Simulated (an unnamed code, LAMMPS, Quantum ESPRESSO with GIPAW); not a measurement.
# From local structure to NMR parameters in P8Al6CaO30

The model is an aluminophosphate glass of 45 atoms, P8Al6CaO30, relaxed by DFT.

```
atom  surroundings         further  mean bond (Å)  bridge angle (°)
  P1            Q3       next 3 Al          1.548               141
  P2            Q4       next 4 Al          1.548               164
  P3            Q4       next 4 Al          1.538               147
  P4            Q3  next 2 Al, 1 P          1.555               140
  P5            Q3        next 3 P          1.553               141
  P6            Q3       next 3 Al          1.547               140
  P7            Q4  next 3 Al, 1 P          1.551               143
  P8            Q4  next 3 Al, 1 P          1.545               143
 Al9         Al[4]  next 1 Al, 3 P          1.775               146
Al10         Al[4]        next 4 P          1.764               147
Al11         Al[4]  next 1 Al, 3 P          1.782               150
Al12         Al[4]        next 4 P          1.754               146
Al13         Al[4]        next 4 P          1.763               137
Al14         Al[4]        next 4 P          1.753               142
Ca15         Ca[5]               -          2.325                 -
```

Q: Estimate the NMR parameters of these atoms (PBE; GIPAW shieldings, PAW field gradients).

Reference lines, from the same functional and files: 27Al: δ = (560.1 − σ) / 0.902, zero at aqueous Al3+, fitted to 7 measured sites in Al2O3, Al2PO4(OH)3, Al2SiO5, AlOOH, AlPO4 and Na2Al2B2O7, with a scatter of 4.0 ppm (standard error over the points kept); 31P: δ = (280.8 − σ) / 1.327, zero at 85 % H3PO4, fitted to 6 measured sites in AlPO4, BPO4, CaHPO4·2H2O, GaPO4, Li3PO4 and NH4H2PO4, with a scatter of 0.93 ppm (standard error over the points kept). Those crystals were relaxed in atoms and cell by the unnamed code on the PAW set used for this model (soft_1). The σ that goes into the lines is σ_iso plus the shape term of a spherical sample, 7.1 ppm here. No line is used for 43Ca: fewer than four measured compounds were at hand. Of the shifts, some of 31P (fitted from -29.55 to 10.8 ppm) lie beyond the fitted range, where the error can exceed the scatter.

σ_iso holds no macroscopic shape term. C_Q is for 27Al and 43Ca.

```
atom  σ_iso (ppm)  span (ppm)  δ_iso (ppm)  C_Q (MHz)   η_Q
  P1        297.9       137.8        -18.3          -     -
  P2        319.7        39.0        -34.7          -     -
  P3        307.1        43.8        -25.2          -     -
  P4        307.5       208.9        -25.5          -     -
  P5        338.6       224.6        -48.9          -     -
  P6        299.8        79.7        -19.7          -     -
  P7        314.8       129.8        -31.0          -     -
  P8        317.2       131.2        -32.8          -     -
 Al9        516.3        63.8         40.6       8.19  0.84
Al10        520.6        39.4         35.8       5.93  0.73
Al11        519.6        78.5         36.9      -9.06  0.68
Al12        518.7        30.1         37.9      -6.53  0.55
Al13        511.8        35.1         45.6       7.74  0.70
Al14        514.0        30.1         43.2      -4.75  0.51
Ca15         1110          86            -      -5.30  0.21
```

The mean 31P shift doesn't fall clearly at every step from Q3 to Q4 here (-2.8 ppm per bridge), as the usual order would have it; the next neighbours differ from site to site, which moves the shift too. Within Q3, each Al among the next neighbours moves the 31P shift by about +10 ppm (correlation +0.99 over 4 atoms). Over the 6 sites of class Al[4], δ_iso falls with the mean bridging angle, by 0.78 ppm for each degree (correlation -0.92; few points, so a rough guide). A cell this small, quenched at 10 K/ps, samples local units but gives no reliable shares of them. Strain and the lack of motion tend to raise the couplings of tetrahedral and modifier sites above measured ones. In tests on four oxide crystals this set-up gave field gradients 4 to 9 % above those of a second PAW code at oxygen, and 6 % below at Al in corundum. The response used a single k-point, (¼, ¼, ¼). In tests on three oxide cells of about 25 atoms that left errors of 1 to 3.5 ppm on Si and Al, under 1 ppm on B, Li and H and 5 to 12 ppm on O (r.m.s., against a shifted 2×2×2 mesh); other nuclei were not tested. Spans missed by up to 10 ppm on Si and Al and by tens of ppm on O, so none are given for anions.

Wall times in the study that this comes from, which may hold more runs than are used here (PBE, CaAl6P8O30, 45 atoms), on shared hosts:

| program | run | k-mesh | cutoff | hardware | wall time |
| --- | --- | --- | --- | --- | --- |
| unnamed code | SCF and fields at the nuclei | 2×2×2 | 420 eV | 4 threads of Arm Neoverse V2 | 29 s |

Each time is that of one step. Some steps read the files of earlier runs, which need not all be listed here.

[Logs are printed without paths, hosts, clocks, repeated set-up lines and the standing remarks that a program may print on its own settings, such as how far it seeks lower states.]

[Hosts, paths, dates, database ids (printed as entryN), source tags and the programs' standing remarks are cut or masked in the printed files.]

[Where a shifted k mesh is named, it is that of the shielding runs; field gradients and relaxations by the unnamed code can have run on the unshifted mesh.]

[This study's Quantum ESPRESSO runs used a patched development version (8.0dev).]
